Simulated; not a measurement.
# The H-GeGe-H chair bilayer (AA) under a gate

How does the H-GeGe-H chair bilayer (AA) take up charge from its gate?

Method: plane-wave DFT, PBE-D3(BJ), built-in PAW.

### Step 1. Set-up

The cell holds 8 atoms: 4 H and 4 Ge. Its edges and angles: a = 3.960 Å, b = 3.960 Å, c = 50.840 Å, α = 90.0°, β = 90.0°, γ = 120.0°. Regions: layer 1: H-GeGe-H chair, 4 atoms (2 H and 2 Ge); layer 2: H-GeGe-H chair, 4 atoms (2 H and 2 Ge). Vacuum lies along c.

### Step 2. Relaxing the slab

The starting cell is a guess, so the in-plane lattice and the atoms are relaxed first, with the slab cut off from its images along the normal.

Input file input.yaml:

```yaml
crystal:
  lattice:
    - [3.96, 0.0, 0.0]
    - [-1.98, 3.429460599, 0.0]
    - [0.0, 0.0, 50.8399999975]
  atoms:
    - { symbol: H, position: [0.6666666667, 0.3333333333, 0.4022423289] }
    - { symbol: Ge, position: [0.6666666667, 0.3333333333, 0.4319433517] }
    - { symbol: Ge, position: [0.3333333333, 0.6666666667, 0.4476789929] }
    - { symbol: H, position: [0.3333333333, 0.6666666667, 0.4773800157] }
    - { symbol: H, position: [0.6666666667, 0.3333333333, 0.5226199843] }
    - { symbol: Ge, position: [0.6666666667, 0.3333333333, 0.5523210071] }
    - { symbol: Ge, position: [0.3333333333, 0.6666666667, 0.5680566483] }
    - { symbol: H, position: [0.3333333333, 0.6666666667, 0.5977576711] }
  periodic: [true, true, false]
kpoints:
  mp_grid: { grid: [12, 12, 1] }
hamiltonian:
  xc: pbe
  dispersion: d3bj
scf:
  occupations: { method: fermi_dirac, width: 0.05 }
  convergence: { dr2_threshold: 1.0e-09 }
relax:
  f_tol: 0.004
  max_steps: 90
  cell: {}
output:
  write_potential: true
  write_density: true
  volumetric_format: npy
```

Launch:

```sh
$ dft run input.yaml --threads 4 --pin off --max-ram 16384MiB --backend cpu --events-out ev --progress --plain --runs-dir out
```

Numbers of over 12 decimals in the logs are rounded to 6 here.

The program printed:

```text
Warning: relax.cell: scf.convergence.dr2_threshold = 1e-9 eV is looser than the 2.01205421742e-10 eV advised for a relaxation that steers and ends on the stress (1e-10 eV for each atom of the cell: 8, times the square of relax.cell.stress_2d_tol = 0.05 N/m over 19.9 Å (the atoms' height at the walk's start and 5 Å past either face), 2.508e-2 GPa, over a crystal's default 0.05). What an SCF threshold leaves in a stress goes as its square root, and in the free energy as the threshold itself, and one threshold admits the most on a small cell: [figures from the program's tests cut] Set scf.convergence.dr2_threshold to 2.01205421742e-10 eV or tighter. [rest of the remark cut]
Engine: dft, aarch64-unknown-linux-gnu
Pseudopotentials: kind: paw
Pseudopotential: H, paw, valence charge 1, recommended cutoff 420 eV (normal), H.paw
Pseudopotential: Ge, paw, valence charge 14, recommended cutoff 420 eV (normal), Ge.paw
Functional definition: PBE
  parameter kappa = 0.804
  parameter beta = 0.066725
  exchange = pbe_x(kappa = kappa, mu = beta*pi^2/3)
  correlation = pbe_c(beta = beta)
Crystal: 8 atoms, lattice volume = 690.441 Å³
Basis set: ecut = 420 eV, 13669 PW (Γ), exchange–correlation on 54×54×720 points (8 copies of the dense FFT grid, shifted against one another)
Bands: 38, of which v1, the nominal top of the filled ones, is band 30 counted from 1 (29 counted from 0)
Symmetry: 12 space group operations
Space group: P-3m1 (ITA 164), of the structure as read, at distance tolerance 8.8e-5 Å
k-points: 19 of 144
Non-local potential: H, projectors of the file, l = 0: 2, l = 1: 1
Non-local potential: Ge, projectors of the file, l = 0: 2, l = 1: 2, l = 2: 3, l = 3: 1
PAW form: soft (Blöchl's): semilocal exchange-correlation on the pseudo side does not see the compensation charge
PAW one-centre angular grid: H, 110 points (default); XC on 64 Gauss nodes
PAW one-centre angular grid: Ge, 590 points (default); XC on 64 Gauss nodes
Initial density: superposition of atomic densities (neutral atoms: chi_scale 0, normalization atom), corrected by the library's trained network
Initial wavefunctions: pseudopotential atomic-orbital guess
Functional: x = pbe(κ = 0.804, μ = 0.219515), c = pbe(β = 0.066725)
SCF iter   1: F=—  HF=-17243.287163 eV  |F-HF|=—  |Δ(HF+E_count)|=         —  Δρ=6.69e-4  dr2=8.00e-3  ethr=1.77e-3  ⟨swp⟩=10.7  Hψ=3820  notcnv=0  defer=5
preconditioner: auto → Resta (q_TF=auto, 1.816 Å⁻¹)  ε∞=1.5  [insulator: Δε(μ)=1.391 eV  Ē_g=9.389 eV  σ=0.050 eV  W_gap=1.00  n_scr=28 (ndim 8)  ℏωp=6.3 eV  f_vac=0.777  D(μ)=0.00/eV (n_scr^D=0)  ε∞_Penn≈1.5  vacuum switching on, ρ_ref=6.4e-3 e/Å³]
SCF iter   2: F=—  HF=-17243.284101 eV  |F-HF|=—  |Δ(HF+E_count)|=   3.06e-3  Δρ=4.55e-4  dr2=3.00e-3  ethr=1.33e-5  ⟨swp⟩=3.1  Hψ=1740  notcnv=0  defer=46
SCF iter   3: F=—  HF=-17243.284347 eV  |F-HF|=—  |Δ(HF+E_count)|=   2.46e-4  Δρ=1.68e-4  dr2=7.63e-4  ethr=5.00e-6  ⟨swp⟩=2.2  Hψ=1293  notcnv=0  defer=46
SCF iter   4: F=—  HF=-17243.285070 eV  |F-HF|=—  |Δ(HF+E_count)|=   7.22e-4  Δρ=1.28e-4  dr2=1.84e-4  ethr=1.27e-6  ⟨swp⟩=2.7  Hψ=1301  notcnv=0  defer=46
SCF iter   5: F=—  HF=-17243.285208 eV  |F-HF|=—  |Δ(HF+E_count)|=   1.38e-4  Δρ=6.41e-5  dr2=2.32e-5  ethr=3.07e-7  ⟨swp⟩=3.2  Hψ=1367  notcnv=0  defer=46
SCF iter   6: F=—  HF=-17243.285143 eV  |F-HF|=—  |Δ(HF+E_count)|=   6.54e-5  Δρ=1.36e-5  dr2=1.02e-6  ethr=3.87e-8  ⟨swp⟩=2.2  Hψ=1269  notcnv=0  defer=46
SCF iter   7: F=—  HF=-17243.285158 eV  |F-HF|=—  |Δ(HF+E_count)|=   1.59e-5  Δρ=3.90e-6  dr2=6.74e-8  ethr=1.71e-9  ⟨swp⟩=2.9  Hψ=1404  notcnv=0  defer=45
SCF iter   8: F=—  HF=-17243.285159 eV  |F-HF|=—  |Δ(HF+E_count)|=   4.70e-7  Δρ=1.26e-6  dr2=7.67e-9  ethr=1.12e-10  ⟨swp⟩=2.9  Hψ=1344  notcnv=0  defer=45
SCF iter   9: F=-17243.285159 eV  HF=-17243.285159 eV  |F-HF|=5.07e-9  |Δ(HF+E_count)|=   1.26e-7  Δρ=2.77e-7  dr2=3.69e-10  ethr=1.67e-12  ⟨swp⟩=8.1  Hψ=5076  notcnv=0
SCF 1 converged in 9 iterations: F = -17243.285159 eV  dr2 = 3.69e-10
  greatest PAW one-centre occupation: 0.998 electrons in one spin orbital (limit 2), on the Ge atom at site 5 (counted from 0), in its partial waves of l = 2
relax step   1: F+E_penalty+E_count = -17243.28515909 eV  Δ(F+E_penalty+E_count) = +0.000e0 eV  max|allowed force component| = 7.476e-1 eV/Å  Δτ_max = 0.0000 Å  P = +2.136 N/m  Ω = 690.441 Å³  fix = [c, alpha, beta]  reactions: c +0.000 N/m  (9 SCF iters, accepted)
Crystal: 8 atoms, lattice volume = 711.550 Å³
Basis set: ecut = 420 eV, 13981 PW (Γ), exchange–correlation on 54×54×720 points (8 copies of the dense FFT grid, shifted against one another)
Initial density: handed on by an earlier stage of this run
Initial wavefunctions: those handed on with the density
iter 1 solved again at ethr=6.30e-4 eV; its pass at ethr=3.10e-3 eV (dr2=3.78e-1 eV) is discarded
SCF iter   1: F=—  HF=-17243.432006 eV  |F-HF|=—  |Δ(HF+E_count)|=         —  Δρ=9.25e-3  dr2=3.94e-1  ethr=6.30e-4  ⟨swp⟩=2.1  Hψ=4063  notcnv=0
preconditioner: auto → Resta (q_TF=auto, 1.807 Å⁻¹)  ε∞=1.4  [insulator: Δε(μ)=1.112 eV  Ē_g=9.285 eV  σ=0.050 eV  W_gap=1.00  n_scr=34 (ndim 8)  ℏωp=6.2 eV  f_vac=0.787  D(μ)=0.00/eV (n_scr^D=0)  ε∞_Penn≈1.4  vacuum switching on, ρ_ref=6.3e-3 e/Å³]
SCF iter   2: F=—  HF=-17243.395255 eV  |F-HF|=—  |Δ(HF+E_count)|=   3.68e-2  Δρ=3.73e-3  dr2=1.09e-1  ethr=6.30e-4  ⟨swp⟩=4.5  Hψ=1307  notcnv=0  defer=2
SCF iter   3: F=—  HF=-17243.387857 eV  |F-HF|=—  |Δ(HF+E_count)|=   7.40e-3  Δρ=2.56e-3  dr2=6.08e-2  ethr=1.82e-4  ⟨swp⟩=4.5  Hψ=1588  notcnv=0  defer=15
SCF iter   4: F=—  HF=-17243.379707 eV  |F-HF|=—  |Δ(HF+E_count)|=   8.15e-3  Δρ=2.48e-4  dr2=4.37e-4  ethr=1.01e-4  ⟨swp⟩=3.4  Hψ=1143  notcnv=0  defer=29
SCF iter   5: F=—  HF=-17243.379582 eV  |F-HF|=—  |Δ(HF+E_count)|=   1.25e-4  Δρ=8.63e-5  dr2=6.47e-5  ethr=7.29e-7  ⟨swp⟩=3.0  Hψ=1363  notcnv=0  defer=29
SCF iter   6: F=—  HF=-17243.379506 eV  |F-HF|=—  |Δ(HF+E_count)|=   7.66e-5  Δρ=2.91e-5  dr2=5.14e-6  ethr=1.08e-7  ⟨swp⟩=2.6  Hψ=1291  notcnv=0  defer=29
SCF iter   7: F=—  HF=-17243.379523 eV  |F-HF|=—  |Δ(HF+E_count)|=   1.77e-5  Δρ=6.70e-6  dr2=1.92e-7  ethr=8.56e-9  ⟨swp⟩=3.1  Hψ=1096  notcnv=0  defer=29
SCF iter   8: F=—  HF=-17243.379523 eV  |F-HF|=—  |Δ(HF+E_count)|=   1.46e-7  Δρ=1.45e-6  dr2=1.11e-8  ethr=3.19e-10  ⟨swp⟩=2.7  Hψ=1378  notcnv=0  defer=29
SCF iter   9: F=—  HF=-17243.379523 eV  |F-HF|=—  |Δ(HF+E_count)|=   6.01e-8  Δρ=4.71e-7  dr2=2.32e-9  ethr=1.67e-12  ⟨swp⟩=10.3  Hψ=4702  notcnv=0
[...]
relax step  11: F+E_penalty+E_count = -17243.43874483 eV  Δ(F+E_penalty+E_count) = -1.884e-5 eV  max|allowed force component| = 3.365e-5 eV/Å  Δτ_max = 0.0002 Å  P = -0.001 N/m  Ω = 720.688 Å³  energy of the carried Pulay correction = -2.948e-3 eV  fix = [c, alpha, beta]  reactions: c -0.000 N/m  (5 SCF iters, accepted)
Basis set: ecut = 420 eV, 14089 PW (Γ), exchange–correlation on 60×60×720 points (8 copies of the dense FFT grid, shifted against one another)
Initial wavefunctions: pseudopotential atomic-orbital guess (no wavefunctions were taken with the density)
iter 1 solved again at ethr=5.91e-7 eV; its pass at ethr=3.10e-3 eV (dr2=3.55e-4 eV) is discarded
SCF iter   1: F=—  HF=-17243.382380 eV  |F-HF|=—  |Δ(HF+E_count)|=         —  Δρ=4.93e-4  dr2=6.65e-5  ethr=5.91e-7  ⟨swp⟩=4.2  Hψ=6046  notcnv=0
preconditioner: auto → Resta (q_TF=auto, 1.803 Å⁻¹)  ε∞=1.5  [insulator: Δε(μ)=0.973 eV  Ē_g=9.216 eV  σ=0.050 eV  W_gap=1.00  n_scr=46 (ndim 8)  ℏωp=6.2 eV  f_vac=0.797  D(μ)=0.00/eV (n_scr^D=0)  ε∞_Penn≈1.5  vacuum switching on, ρ_ref=6.2e-3 e/Å³]
SCF iter   2: F=—  HF=-17243.420589 eV  |F-HF|=—  |Δ(HF+E_count)|=   3.82e-2  Δρ=2.47e-4  dr2=2.95e-5  ethr=1.11e-7  ⟨swp⟩=2.9  Hψ=1147  notcnv=0
SCF iter   3: F=—  HF=-17243.434623 eV  |F-HF|=—  |Δ(HF+E_count)|=   1.40e-2  Δρ=1.27e-4  dr2=1.02e-5  ethr=4.92e-8  ⟨swp⟩=2.9  Hψ=1123  notcnv=0
SCF iter   4: F=—  HF=-17243.440153 eV  |F-HF|=—  |Δ(HF+E_count)|=   5.53e-3  Δρ=5.37e-5  dr2=1.66e-6  ethr=1.70e-8  ⟨swp⟩=3.1  Hψ=1113  notcnv=0  defer=4
SCF iter   5: F=—  HF=-17243.441699 eV  |F-HF|=—  |Δ(HF+E_count)|=   1.55e-3  Δρ=1.67e-5  dr2=2.43e-7  ethr=2.77e-9  ⟨swp⟩=2.9  Hψ=1038  notcnv=0  defer=10
SCF iter   6: F=—  HF=-17243.441959 eV  |F-HF|=—  |Δ(HF+E_count)|=   2.61e-4  Δρ=2.97e-6  dr2=7.97e-9  ethr=4.05e-10  ⟨swp⟩=3.7  Hψ=1401  notcnv=0  defer=12
SCF iter   7: F=—  HF=-17243.441979 eV  |F-HF|=—  |Δ(HF+E_count)|=   1.95e-5  Δρ=4.62e-7  dr2=1.22e-9  ethr=1.33e-11  ⟨swp⟩=3.9  Hψ=1428  notcnv=0  defer=13
iter 8 met the thresholds in force, and the SCF goes on: an eigenvalue changes by 1.063 meV, over its tolerance of 1.061 meV (output.eigenvalues, Limitations)
SCF iter   8: F=-17243.441980 eV  HF=-17243.441980 eV  |F-HF|=3.90e-8  |Δ(HF+E_count)|=   9.49e-7  Δρ=1.38e-7  dr2=1.51e-10  ethr=1.67e-12  ⟨swp⟩=18.5  Hψ=5078  notcnv=0
iter 9 met the thresholds in force, and the SCF goes on: an eigenvalue changes by 1.21 meV, over its tolerance of 1.01 meV (output.eigenvalues, Limitations)
SCF iter   9: F=-17243.441980 eV  HF=-17243.441980 eV  |F-HF|=7.65e-9  |Δ(HF+E_count)|=   3.16e-8  Δρ=2.71e-8  dr2=1.03e-11  ethr=1.00e-12  ⟨swp⟩=5.9  Hψ=3832  notcnv=0
Mixer restart at iter 9: flushing history
SCF iter  10: F=-17243.441980 eV  HF=-17243.441980 eV  |F-HF|=1.89e-10  |Δ(HF+E_count)|=   7.35e-9  Δρ=3.54e-8  dr2=5.37e-11  ethr=1.00e-12  ⟨swp⟩=6.8  Hψ=3634  notcnv=0
SCF 12 converged in 10 iterations: F = -17243.441980 eV  dr2 = 5.37e-11
relax step  12: F+E_penalty+E_count = -17243.44197967 eV  Δ(F+E_penalty+E_count) = -3.235e-3 eV  max|allowed force component| = 7.699e-4 eV/Å  Δτ_max = 0.0000 Å  P = +0.020 N/m  Ω = 720.688 Å³  fix = [c, alpha, beta]  reactions: c +0.000 N/m  stress off target by 1.98e-2 N/m on what of the cell is left free  SCF on the basis re-selected at this cell (its energy is not comparable with the rows above)  (10 SCF iters)
basis re-selected at this cell: Δ(F+E_penalty+E_count) = -3.235e-3 eV, ΔP = +0.021 N/m vs the last step (what re-selecting the basis moved, of the pressure what is left beyond the Pulay correction that the steps carried, after the strain that the cell walked since its last selection, with what the two solves' SCF thresholds leave and, on support functions, any second-order correction that the steps lacked; it is no measure of the basis error at this ecutwfc). The dense FFT grid was sized anew with the basis: this SCF ran on 30×30×360 points, the steps before it on 27×27×360, so part of this shift can come from that change (see relax.cell in the input reference). [rest of the remark cut]
WARN: The output density's exchange-correlation potential varies sharply where the density is thin. Do not read a vacuum level from v_tot or v_xc, or from such a field of the output density. On a cell that repeats whose density bears no net charge and no dipole along the vacuum's axis use v_es (v_loc + v_h of the components); under efield.dipole_correction with no amplitude use v_es + v_field, which holds any externa [...]
SCF converged after 10 iterations
an eigenvalue changed by more than its tolerance at an iteration that met the thresholds in force, so the SCF went on 2 times, its first undamped step at iteration 9: the last check found none over its tolerance
Free energy (F): -17243.441980 eV
Harris-Foulkes:  -17243.441980 eV  (|F-HF|=1.89e-10)
Internal energy: -17243.441978 eV  (E = F + TS)
E sigma→0 (E₀):  -17243.441979 eV
Entropy (-TS):   -0.000002 eV (-0.000 meV/atom)
Fermi energy:    -4.377685 eV
--- Per-component energies (eV) ---
  E_band       = -1346.881417
  E_kinetic    = 497.270452
  E_local      = -236436.386288  (includes V_loc(G=0)·N_el)
  E_nonlocal   = 1683.413947
  E_hartree    = 117235.587388
  E_xc         = -336.142823
  E_vxc        = -302.026735  (∫ρ·V_xc dr)
  E_paw        = -8084.835115  (= ΣΔE_a)
  E_vpaw       = -1260.325158  (= ΣTr[D̂ρ^β])
  E_aug_tail   = -0.003768  (compensation charges beyond the density's cutoff)
  E_ewald      = 108198.516688
  E_disp       = -0.862459  (pairwise vdW)
  E_smearing   = -0.000002  (= −TS)
  E_closure    = 0.000000  (closes the sum)
  Σ components = -17243.441980   (vs F -17243.441980, Δ=0.00e0)
--- Forces (eV/Å), atoms counted from 1 ---
  atom   1  H     -0.00000000    -0.00000000     0.00069360
  atom   2  Ge     0.00000000     0.00000000    -0.00053767
  atom   3  Ge     0.00000000    -0.00000000     0.00049851
  atom   4  H      0.00000000     0.00000000    -0.00076986
  atom   5  H      0.00000000    -0.00000000     0.00076986
  atom   6  Ge    -0.00000000     0.00000000    -0.00049851
  atom   7  Ge     0.00000000    -0.00000000     0.00053767
  atom   8  H      0.00000000     0.00000000    -0.00069360
  max |Σ_I F_I| component: 1.85e-17 eV/Å
--- 2D stress c σ (N/m, compression-positive) ---
        0.019818      -0.000000      -0.000000
       -0.000000       0.019818      -0.000000
       -0.000000      -0.000000       0.000000
  P = ½ c Tr σ = 0.0198 N/m
--- Band table (eV; the first three rows and the last of 19) ---
  k-point 0: bands = [... 26 lower, -4.9470, -4.9470, -4.8943, -4.8943, -3.9166, -3.6355, -1.0494, -0.7900, ... 4 higher]
  k-point 1: bands = [... 26 lower, -5.8250, -5.6827, -5.1054, -5.0507, -3.0632, -2.9325, -1.1330, -0.9637, ... 4 higher]
  k-point 2: bands = [... 26 lower, -6.9634, -6.5639, -5.4684, -5.4102, -2.5344, -2.3908, -1.0732, -0.7363, ... 4 higher]
  k-point 18: bands = [... 26 lower, -8.2128, -8.1248, -7.7247, -7.7247, -1.1158, -0.9118, -0.9118, -0.0580, ... 4 higher]
  the weakly bound empty levels are not read free of the cell's end (no_gap_told)
--- Relaxed structure (11 steps of the walk, 10 accepted, 1 SCFs on fresh bases) ---
  F+E_penalty+E_count = -17243.44197967 eV   max|allowed force component| = 7.699e-4 eV/Å   (the final SCF, on the basis selected at the relaxed cell)
  cell:  # Å, volume = 720.6882 Å³
    - [4.045811, 0.0, 0]
    - [-2.022906, 3.503775, 0]
    - [0, 0, 50.8399999975]
  atoms:
    - { symbol: H, position: [0.666667, 0.333333, 0.414490] }
    - { symbol: Ge, position: [0.666667, 0.333333, 0.444990] }
    - { symbol: Ge, position: [0.333333, 0.666667, 0.459467] }
    - { symbol: H, position: [0.333333, 0.666667, 0.489895] }
    - { symbol: H, position: [0.666667, 0.333333, 0.510105] }
    - { symbol: Ge, position: [0.666667, 0.333333, 0.540533] }
    - { symbol: Ge, position: [0.333333, 0.666667, 0.555010] }
    - { symbol: H, position: [0.333333, 0.666667, 0.585510] }
```

It took 1.8 min on 4 threads of Arm Neoverse V1, shared host; peak memory 1.4 GiB.

Relaxation path:

```
step  energy less that of the first step (eV)  largest force component (eV/Å)  volume (Å³)
   1                                   0.0000                          0.7476       690.44
   2                                  -0.0944                          0.2133       711.55
   3                                  -0.1218                          0.0938       723.04
   4                                  -0.1435                          0.1016       725.18
   5                                  -0.1519                          0.0550       722.05
   6                                  -0.1507                          0.1422       714.92
   7                                  -0.1532                          0.0082       721.23
   8                                  -0.1535                          0.0175       719.21
   9                                  -0.1536                          0.0090       720.66
  10                                  -0.1536                          0.0049       720.85
  11                                  -0.1536                          0.0000       720.69
 12*                                  -0.1568                          0.0008       720.69
```

Relaxation steps marked * repeat the geometry before them on a plane-wave basis chosen anew for their cell, so energy and pressure can jump there. Relaxation step 6 was tried and not accepted.

The run keeps the 12 symmetry operations that it works with, so distortions that break them were not tested.

```
cell as run  before  after  change
      a (Å)   3.960  4.046  +2.2 %
      b (Å)   3.960  4.046  +2.2 %
```

The atoms that moved most (Å, along periodic axes as changes of fractional coordinates times the final cell, across vacuum about the mean position):

```
atom     dx     dy      dz  length
 Ge2  0.000  0.000   0.663   0.663
 Ge7  0.000  0.000  -0.663   0.663
  H5  0.000  0.000  -0.636   0.636
  H4  0.000  0.000   0.636   0.636
  H1  0.000  0.000   0.623   0.623
  H8  0.000  0.000  -0.623   0.623
 Ge6  0.000  0.000  -0.599   0.599
 Ge3  0.000  0.000   0.599   0.599
```

The lattice constant a goes from 3.960 to 4.046 Å.

[end of part 1 of 4]

[Logs are printed without paths, hosts, clocks, repeated set-up lines and the standing remarks that a program may print on its own settings, such as how far it seeks lower states.]

[Hosts, paths, dates, database ids (printed as entryN), source tags and the programs' standing remarks are cut or masked in the printed files.]

[Maps of the electrostatic potential energy from the program leave out the sawtooth potential of an applied field or a dipole correction, so their vacuum need not be flat; planar profiles and work functions include it.]
